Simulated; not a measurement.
# Scatterers in a linear Sn chain

Which defect blocks the current most, and in which spin?

Method: DFT PBEsol, plane waves, PAW; relaxation of a chain's period, in the first sound run; inputs show where later runs differ.

Report form: the programs' logs are mostly left out.

**1. The structure**

The cell holds 1 atom: 1 Sn. Its edges and angles: a = 7.500 Å, b = 7.500 Å, c = 2.585 Å, α = 90.0°, β = 90.0°, γ = 90.0°. Vacuum lies along a and b. The structure's axis is c.

**2. Relaxation of atoms and period**

Band widths follow the bond lengths, so the chain is relaxed first. The atoms and the third cell vector are free; the box across stays fixed as vacuum. Moments are seeded so that a magnetic state can form if it lies lower. A Fermi-Dirac smearing is set since the result may be a metal. The pressure printed is a third of the stress's trace over the whole box, vacuum included; only the stress along the axis is relaxed.

File input.yaml:

```yaml
crystal:
  lattice:
    - [7.5, 0.0, 0.0]
    - [0.0, 7.5, 0.0]
    - [0.0, 0.0, 2.5854]
  atoms:
    - { symbol: Sn, position: [0.5, 0.5, 0.0], spin: 0.5 }
magnetization:
  spin_polarized: true
kpoints:
  mp_grid: { grid: [1, 1, 31] }
scf:
  occupations: { method: fermi_dirac, width: 0.05 }
hamiltonian:
  xc: pbesol
relax:
  cell: { fix: [a, b, alpha, beta, gamma] }
  max_steps: 60
```

Command:

```console
$ dft run input.yaml --threads 4 --pin off --max-ram 8192MiB --backend cpu --events-out ev --progress --plain --runs-dir out
```

It took 5 s on 4 threads of AMD EPYC 7B13 (Zen 3), shared host; peak memory 0.48 GiB; 18 s of CPU time.

The steps of the relaxation:

```csv
step,energy less that of the first step (eV),largest force component (eV/Å),pressure (GPa),volume (Å³)
1,0.0000,0.0000,1.10,145.43
2,-0.0456,0.0000,0.14,152.37
3*,-0.0460,0.0000,0.14,152.37
4,-0.0460,0.0000,0.14,152.25
5,-0.0461,0.0000,0.16,151.62
6*,-0.0461,0.0000,0.16,151.62
```

Relaxation steps marked * repeat the geometry before them on a plane-wave basis chosen anew for their cell, so energy and pressure can jump there.

```
cell as run  before  after  change
      c (Å)   2.585  2.695  +4.3 %
```

Final coordinates:

```xyz
1
Lattice="7.5000 0.0000 0.0000 0.0000 7.5000 0.0000 0.0000 0.0000 2.6955" Properties=species:S:1:pos:R:3
Sn    3.7500    3.7500    0.0000
```

This step gave:

```
energy at zero smearing    : -5948.2009 eV
cell length along the wire : 2.695 Å
```

The cell's length comes to 2.695 Å with no moment.

**3. The perfect wire**

This step: DFT PBEsol, plane waves, PAW; channels and complex bands of a perfect chain.

At the relaxed period the Bloch states of the perfect chain are found at each energy: those that move forward count the open channels, and those that decay describe how a disturbance dies away inside the wire itself. An energy step of 0.035 eV is under the 0.039 eV that the program asks for its thermal average at 300 K.

input.yaml, the sections that differ from step 2:

```yaml
crystal:
  lattice:
    - [7.5, 0.0, 0.0]
    - [0.0, 7.5, 0.0]
    - [0.0, 0.0, 2.6954941216]
  atoms:
    - { symbol: Sn, position: [0.5, 0.5, 0.0] }
kpoints:
  mp_grid: { grid: [1, 1, 30] }
output:
  transmission:
    e_range: [-2, 2]
    de: 0.035
    kmesh: [1, 1]
    reduced_basis: true
    leads: [[0, 0]]
# scf, hamiltonian: as in step 2
# magnetization: removed
# relax: removed
```

Elapsed: 7.6 s, on 4 threads; peak memory 0.55 GiB.

This step gave:

```yaml
energy_at_zero_smearing: -5948.2084 eV
channels_at_the_energy_nearest_the_fermi_level_one_spin: 3
conductance_of_the_lead_as_this_run_defines_it: 3.000 G₀
band_gap: 0 eV
```

Table of open channels of the lead, one spin by energy, zero at the Fermi level:

energy (eV), open channels of the lead, one spin and a bar from the least value:
```
    -2.00       1.00 
    -1.90       1.00 
    -1.79       1.00 
    -1.69       1.00 
    -1.58       1.00 
    -1.48       1.00 
    -1.37       1.00 
    -1.23       1.00 
    -1.12       1.00 
    -1.02       1.00 
    -0.92       1.00 
    -0.81       3.00 ##############################
    -0.70       3.00 ##############################
    -0.60       3.00 ##############################
    -0.49       3.00 ##############################
    -0.39       3.00 ##############################
    -0.28       3.00 ##############################
    -0.18       3.00 ##############################
    -0.07       3.00 ##############################
    -0.01       3.00 ##############################
     0.07       3.00 ##############################
     0.17       3.00 ##############################
     0.28       3.00 ##############################
     0.38       3.00 ##############################
     0.48       3.00 ##############################
     0.59       3.00 ##############################
     0.69       3.00 ##############################
     0.80       3.00 ##############################
     0.91       3.00 ##############################
     1.01       3.00 ##############################
     1.11       3.00 ##############################
     1.22       3.00 ##############################
     1.36       3.00 ##############################
     1.47       3.00 ##############################
     1.57       3.00 ##############################
     1.68       3.00 ##############################
     1.78       3.00 ##############################
     1.89       3.00 ##############################
     1.99       3.00 ##############################
```

The slowest values at each energy, most degenerate partners merged, listed up to 1.5 1/Å. Table of Im kz of the slowest decaying states by energy, zero at the Fermi level:

```
energy (eV)  decay 1 (Å⁻¹)  decay 2 (Å⁻¹)  decay 3 (Å⁻¹)  decay 4 (Å⁻¹)
     -2.000          0.497           1.18           1.32           1.43
     -1.790          0.449           1.16           1.30           1.41
     -1.615          0.405           1.14           1.28           1.40
     -1.405          0.343           1.11           1.26           1.38
     -1.195          0.266           1.09           1.24           1.36
     -0.985          0.154           1.06           1.21           1.35
     -0.810           1.04           1.19           1.33           1.35
     -0.600           1.01           1.17           1.31           1.33
     -0.390          0.981           1.15           1.30           1.31
     -0.215          0.956           1.12           1.28           1.29
     -0.005          0.926           1.10           1.26           1.27
      0.205          0.895           1.07           1.24           1.24
      0.415          0.862           1.05           1.22           1.22
      0.590          0.834           1.02           1.20           1.20
      0.800          0.800          0.996           1.18           1.18
      1.010          0.763          0.967           1.15           1.16
      1.185          0.732          0.943           1.13           1.14
      1.395          0.692          0.912           1.10           1.12
      1.605          0.649          0.881           1.08           1.10
      1.815          0.604          0.848           1.05           1.08
```

By hand: the program gives 4.1323 × 10^14 S/m² over the cell's cross-section of 56.25 Å² = 5.625 × 10^-19 m², so one cell conducts 2.324 × 10^-4 S. Divided by G0 = 2e²/h = 7.748 × 10^-5 S this is 3.00 G0, a resistance of 4.30 kΩ.

At the computed energy nearest the Fermi level there are 3 channels a spin, and the thermal average gives 3.00 G₀.

**4. Relaxation of the scattering region, 12 atoms, defect one Sn replaced by Ag**

This step: DFT PBEsol, plane waves, PAW; relaxation of a junction in a chain, ends held.

System of this step: linear Sn chain, one Sn replaced by Ag. The cell holds 12 atoms: 11 Sn and 1 Ag. Cell: a = 7.500 Å, b = 7.500 Å, c = 32.454 Å, α = 90.0°, β = 90.0°, γ = 90.0°. Regions: held atoms, 7 atoms (7 Sn); free atoms, 5 atoms (4 Sn and 1 Ag). Vacuum lies along a and b. The structure's axis is c.

5 atoms at the defect are free to relax, while 7 stay where the perfect chain has them, so that the ends still repeat as a lead.

File input.yaml:

```yaml
crystal:
  lattice:
    - [7.5, 0.0, 0.0]
    - [0.0, 7.5, 0.0]
    - [0.0, 0.0, 32.4539294596]
  atoms:
    - { symbol: Sn, position: [0.5, 0.5, 0.0] }
    - { symbol: Sn, position: [0.5, 0.5, 0.083056017] }
    - { symbol: Sn, position: [0.5, 0.5, 0.166112034] }
    - { symbol: Sn, position: [0.5, 0.5, 0.249168051] }
    - { symbol: Sn, position: [0.5, 0.5, 0.332224069] }
    - { symbol: Sn, position: [0.5, 0.5, 0.415280086] }
    - { symbol: Ag, position: [0.5, 0.5, 0.5] }
    - { symbol: Sn, position: [0.5, 0.5, 0.584719914] }
    - { symbol: Sn, position: [0.5, 0.5, 0.667775931] }
    - { symbol: Sn, position: [0.5, 0.5, 0.750831949] }
    - { symbol: Sn, position: [0.5, 0.5, 0.833887966] }
    - { symbol: Sn, position: [0.5, 0.5, 0.916943983] }
kpoints:
  mp_grid: { grid: [1, 1, 2] }
scf:
  occupations: { method: fermi_dirac, width: 0.05 }
hamiltonian:
  xc: pbesol
relax:
  constraints: [{ sites: [0, 1, 2, 3, 9, 10, 11] }]
  f_tol: 0.03
  max_steps: 40
```

Elapsed: 16 s, on 4 threads; peak memory 2.4 GiB.

The steps of the relaxation:

```csv
step,energy less that of the first step (eV),largest force component (eV/Å)
1,0.0000,0.7019
2,-0.0700,0.2166
3,-0.0746,0.0165
4,-0.0746,0.0165
```

Forces are held to the 16 operations that the run works with; a distortion that breaks them can't arise in this run.

The atoms that moved most (Å):

| atom | dx | dy | dz | length |
| --- | --- | --- | --- | --- |
| Sn9 | 0.000 | 0.000 | -0.111 | 0.111 |
| Sn5 | 0.000 | 0.000 | 0.111 | 0.111 |
| Sn8 | 0.000 | 0.000 | -0.074 | 0.074 |
| Sn6 | 0.000 | 0.000 | 0.074 | 0.074 |

The relaxed structure:

```cif
data_structure
_symmetry_space_group_name_H-M 'P 1'
_symmetry_Int_Tables_number 1
_cell_length_a 7.5000
_cell_length_b 7.5000
_cell_length_c 32.4539
_cell_angle_alpha 90.000
_cell_angle_beta 90.000
_cell_angle_gamma 90.000
_cell_volume 1825.53
loop_
_atom_site_label
_atom_site_type_symbol
_atom_site_fract_x
_atom_site_fract_y
_atom_site_fract_z
_atom_site_occupancy
Sn1 Sn 0.50000 0.50000 0.00000 1
Sn2 Sn 0.50000 0.50000 0.08306 1
Sn3 Sn 0.50000 0.50000 0.16611 1
Sn4 Sn 0.50000 0.50000 0.24917 1
Sn5 Sn 0.50000 0.50000 0.33564 1
Sn6 Sn 0.50000 0.50000 0.41756 1
Ag7 Ag 0.50000 0.50000 0.50000 1
Sn8 Sn 0.50000 0.50000 0.58244 1
Sn9 Sn 0.50000 0.50000 0.66436 1
Sn10 Sn 0.50000 0.50000 0.75083 1
Sn11 Sn 0.50000 0.50000 0.83389 1
Sn12 Sn 0.50000 0.50000 0.91694 1
```

Numbers from this step:

```yaml
energy_at_zero_smearing: -72950.9360 eV
```

The largest force component on a free atom ends at 0.016 eV/Å, under the limit of 0.03. Ag ends nearest to Sn at 2.68 Å and Sn at 2.68 Å.

**5. Transmission between the leads, 12 atoms, defect one Sn replaced by Ag**

This step: DFT PBEsol, plane waves, PAW; transmission of a junction in a chain.

The cell is now read as a scatterer between two semi-infinite leads, named by two sites one period apart. The scattering states in its self-consistent potential are matched to the leads' states at each energy. One point across is taken, as for a wire in vacuum.

File input.yaml:

```yaml
crystal:
  lattice:
    - [7.5, 0.0, 0.0]
    - [0.0, 7.5, 0.0]
    - [0.0, 0.0, 32.4539294596]
  atoms:
    - { symbol: Sn, position: [0.5, 0.5, 0.0] }
    - { symbol: Sn, position: [0.5, 0.5, 0.083056017] }
    - { symbol: Sn, position: [0.5, 0.5, 0.166112034] }
    - { symbol: Sn, position: [0.5, 0.5, 0.249168051] }
    - { symbol: Sn, position: [0.5, 0.5, 0.3356414445] }
    - { symbol: Sn, position: [0.5, 0.5, 0.4175643893] }
    - { symbol: Ag, position: [0.5, 0.5, 0.5] }
    - { symbol: Sn, position: [0.5, 0.5, 0.5824356107] }
    - { symbol: Sn, position: [0.5, 0.5, 0.6643585555] }
    - { symbol: Sn, position: [0.5, 0.5, 0.750831949] }
    - { symbol: Sn, position: [0.5, 0.5, 0.833887966] }
    - { symbol: Sn, position: [0.5, 0.5, 0.916943983] }
kpoints:
  mp_grid: { grid: [1, 1, 4] }
scf:
  occupations: { method: fermi_dirac, width: 0.05 }
hamiltonian:
  xc: pbesol
output:
  transmission:
    e_range: [-2, 2]
    de: 0.035
    kmesh: [1, 1]
    reduced_basis: true
    leads: [[11, 0]]
  dos: { projected: true, e_range: [-4, 3] }
  write_potential: true
  write_density: true
  volumetric_format: npy
  elf: true
```

It took 41 s on 4 threads; peak memory 3.1 GiB.

Numbers from this step:

```
energy at zero smearing                                      : -72950.9855 eV
transmission at the energy nearest the Fermi level, one spin : 1.308
step of the lead's Hamiltonian                               : 24.7 meV
conductance of the junction                                  : 1.299 G₀
```

Table of transmission, one spin by energy, zero at the Fermi level:

```
energy (eV)  transmission, one spin
     -2.000                   0.176
     -1.790                   0.272
     -1.615                   0.353
     -1.405                   0.442
     -1.195                   0.516
     -0.985                   0.572
     -0.810                   0.615
     -0.600                   0.774
     -0.390                    1.12
     -0.215                    1.43
     -0.005                    1.31
      0.205                    1.06
      0.415                   0.951
      0.590                   0.927
      0.800                   0.948
      1.010                    1.02
      1.185                    1.11
      1.395                    1.27
      1.605                    1.48
      1.815                    1.67
```

The open channels of the lead, one spin by energy, zero at the Fermi level:

```csv
energy (eV),"open channels of the lead, one spin"
-2.000,1
-1.895,1
-1.790,1
-1.685,1
-1.615,1
-1.510,1
-1.405,1
-1.300,1
-1.195,1
-1.090,1
-0.985,1
-0.915,3
-0.810,3
-0.705,3
-0.600,3
-0.495,3
-0.390,3
-0.285,3
-0.215,3
-0.110,3
-0.005,3
0.100,3
0.205,3
0.310,3
0.415,3
0.485,3
0.590,3
0.695,3
0.800,3
0.905,3
1.010,3
1.115,3
1.185,3
1.290,3
1.395,3
1.500,3
1.605,3
1.710,3
1.815,3
1.885,3
```

Projected DOS an atom over height of the atomic layer and energy from the Fermi level. Layers: Sn Sn Sn Sn Sn Sn Ag Sn Sn Sn Sn Sn (hydrogen named only where alone); broadened by a Gaussian of 0.15 eV, since few k-points sample the long cell.

Ten even steps from '0' (0.0 states/eV) to '9' (13.3 states/eV), each cell a mean:
```
000000000000
100000000000
000000000000
010100000101
010101010101
100001010000
000011011000
110011011001
111111011111
111100000111
000000000000
000000000000
000000000000
000000000000
000000000000
000000000000
000000000000
000000000000
000000000000
000000000000
000000200000
000000900000
```
Columns: height of the atomic layer (Å) from 0 to 29.8; rows upwards: energy from the Fermi level (eV) from -3.98 to 1.47.

ELF in the ca plane at fractional y = 0.500, with atoms of Sn and Ag within 0.2 Å of it. It is the smooth field of the valence electrons, not physical close to the nuclei.

Ten even steps from '0' (0.00) to '9' (0.83), each cell a mean:
```
00000000000000000000000000000000000000000000
00000000000000000000000000000000000000000000
01111100011221111111000000000000011111112211
12333211223443333332211001100011223333334432
33555432345655444554432111111123445544455654
45666544466666556655553222222235555655566666
55555555565555666544554222222355544566655556
54433445544334565433455234442355433456543345
44211345542013454211244246763344201345431124
43100134430002453100144358984343000145310013
43100235431002454100144257874344100245420013
54322345543233564322345235653354322346432234
55444455554444565444454223332355444456544445
45666554566666666555554222222245555566665666
34566543456665555555542211111234555555566665
23444322234544444443321111111112334444445543
11222111122322222221100000000001112222223321
00000000001111000000000000000000000000011100
00000000000000000000000000000000000000000000
00000000000000000000000000000000000000000000
```
Columns run along c (16.0 Å, from fractional 0.21 to 0.71 of the cell), rows up along a (7.5 Å). Atoms in or near the plane, at fractional coordinates: Sn at (0.25, 0.50), Sn at (0.34, 0.50), Sn at (0.42, 0.50), Ag at (0.50, 0.50), Sn at (0.58, 0.50), Sn at (0.66, 0.50).

Valence density in the ca plane at fractional y = 0.500, with atoms of Sn and Ag within 0.2 Å of it. It is the smooth field of the valence electrons, not physical close to the nuclei.

Ten steps, logarithmic in the rise over the least value, from '0' (0 e/Å³) to '9' (19 e/Å³), each cell a mean:
```
00000000000000000000000000000000000000000000
00000000000000000000000000000000000000000000
00000000000000000000000000000000000000000000
00000000000000000000000000000000000000000000
00000000000000000000000000000000000000000000
00000000000000000000000000000000000000000000
01111110011111101111110011111001111110111111
12344211123432111344311124542112343211124432
23577521236764223577532257874223576422257753
24799632247985323699632369985224798632368974
23688632247875223688632368985224688532358863
12455321124553212455421236653112455321235542
11222111112221111222211112321111222111112221
00011000001110000011000000100000011000001110
00000000000000000000000000000000000000000000
00000000000000000000000000000000000000000000
00000000000000000000000000000000000000000000
00000000000000000000000000000000000000000000
00000000000000000000000000000000000000000000
00000000000000000000000000000000000000000000
```
Columns run along c (16.0 Å, from fractional 0.21 to 0.71 of the cell), rows up along a (7.5 Å). Atoms in or near the plane, at fractional coordinates: Sn at (0.25, 0.50), Sn at (0.34, 0.50), Sn at (0.42, 0.50), Ag at (0.50, 0.50), Sn at (0.58, 0.50), Sn at (0.66, 0.50).

Electrostatic potential energy in the ca plane at fractional y = 0.500, with atoms of Sn and Ag within 0.2 Å of it. With pseudopotentials it is smooth inside the atoms' cores, unlike the true potential.

Ten even steps from '0' (-21 eV) to '9' (12 eV), each cell a mean:
```
77777777777777777777777777777777777777777777
77777777777777777777777777777777777777777777
77777777777777777777777777777777777777777777
77777777777777777777777777777777777777777777
76666677776667777666667776667766666677776667
66666666666666666666666666666666666666666666
65544566654445666544566665556665444566654456
54100245531112554100145541124554100245421114
41266125413751342166215400001441276124216721
30699514318993130599504300000331799314149960
40499314316981241499414300000441599214139950
52022035521211453022035520003552021135302202
65322456653224565322356654345665322456542235
66555666665556666655566666666666555666665566
66666666666666776666666666666666666667766666
77766777777777777766677777777776666777777777
77777777777777777777777777777777777777777777
77777777777777777777777777777777777777777777
77777777777777777777777777777777777777777777
77777777777777777777777777777777777777777777
```
Columns run along c (16.0 Å, from fractional 0.21 to 0.71 of the cell; values clipped at the 3rd and 97th percentile), rows up along a (7.5 Å). Atoms in or near the plane, at fractional coordinates: Sn at (0.25, 0.50), Sn at (0.34, 0.50), Sn at (0.42, 0.50), Ag at (0.50, 0.50), Sn at (0.58, 0.50), Sn at (0.66, 0.50).

By hand: the program gives 1.7897 × 10^14 S/m² over the cell's cross-section of 56.25 Å² = 5.625 × 10^-19 m², so one cell conducts 1.007 × 10^-4 S. Divided by G0 = 2e²/h = 7.748 × 10^-5 S this is 1.30 G0, a resistance of 9.93 kΩ.

The conductance is 1.30 G₀, with 3 channels a spin open in the lead. The lead's Hamiltonian steps by 24.7 meV, which the program lets pass, though it counts in the error estimate.

(Part 1 of 3 ends here.)

[Logs are printed without paths, hosts, clocks, repeated set-up lines and the standing remarks that a program may print on its own settings, such as how far it seeks lower states.]

[Hosts, paths, dates, database ids (printed as entryN), source tags and the programs' standing remarks are cut or masked in the printed files.]
